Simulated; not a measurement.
The system is Ta2C monolayer.

The cell holds 3 atoms: 1 C and 2 Ta. Its edges and angles: a = 3.058 Å, b = 3.058 Å, c = 28.600 Å, α = 90.0°, β = 90.0°, γ = 120.0°. Vacuum lies along c.

```xyz
3
Lattice="3.0576 0.0000 0.0000 -1.5288 2.6479 0.0000 0.0000 0.0000 28.6000" Properties=species:S:1:pos:R:3
C     0.0000    0.0000   10.0000
Ta    0.0000    1.7653   11.2042
Ta    1.5288    0.8826    8.7958
```

Method: DFT PBEsol, scalar-relativistic, plane waves, PAW. Settings: cutoff 420 eV, 18×18×1 k-mesh, 6×6×1 q-mesh, Methfessel-Paxton occupations, smearing width 0.15 eV. Values taken over the cell's volume include its vacuum. With no gap, or one that is small against the smearing, the frequencies hang on the k mesh and the smearing, most of all near Kohn anomalies. In a sheet or slab the interpolated bending branch near Γ is rough, since the rotational sum rule isn't imposed. Spin-orbit coupling is left out, which can matter for the heavy elements here. A phonon run warned that its eigensolver left some bands unconverged in a pass. The starting cell was built on a prototype and not taken from a measurement.

Phonopy on the run's constants, 21x21x1 mesh, Gaussian sigma 5.4 cm-1. Interpolated from a 6×6×1 q mesh.

Predict the partial phonon density of states against wavenumber.

The top quarter of the spectrum is 97 % motion of C, the lightest element. Distinct peaks of the partial phonon density of states (C) stand at 632 and 704 cm⁻¹; the one at 704 cm⁻¹ is strongest.

The partial phonon density of states has structure finer than the step of the table below, so its rows give means over 25 cm⁻¹, whole bins alone (the curve runs from -10 to 752 cm⁻¹). Peaks (cm⁻¹: height): C 632.2: 0.0429, 704.1: 0.0533; Ta 138.6: 0.0957, 196.1: 0.0673.

Partial phonon density of states against wavenumber; means over each step; values in 1/cm⁻¹/cell:

```csv
wavenumber (cm⁻¹),C,Ta
25,1.7e-4,0.00478
50,2.5e-4,0.00724
75,3.5e-4,0.0108
100,7.3e-4,0.0228
125,5.9e-4,0.0561
150,4.6e-4,0.0656
175,4.4e-4,0.0323
200,4.8e-5,0.0355
225,0,2.1e-4
250,0,0
275,0,0
300,0,0
325,0,0
350,0,0
375,0,0
400,0,0
425,0,0
450,0,0
475,0,0
500,0,0
525,0,0
550,0,0
575,0,0
600,0.00105,3.6e-5
625,0.0276,0.00106
650,0.00984,4.0e-4
675,0.0144,3.1e-4
700,0.0440,8.8e-4
725,0.0202,3.9e-4
```

Run time: 9.8 min on 8 threads of Arm Neoverse V2, shared host (DFPT phonons, PBEsol, Ta2C, 3 atoms, k-mesh 18×18×1, cutoff 420 eV, q-mesh 6×6×1).

[Logs are printed without paths, hosts, clocks, repeated set-up lines and the standing remarks that a program may print on its own settings, such as how far it seeks lower states.]

[Hosts, paths, dates, database ids (printed as entryN), source tags and the programs' standing remarks are cut or masked in the printed files.]
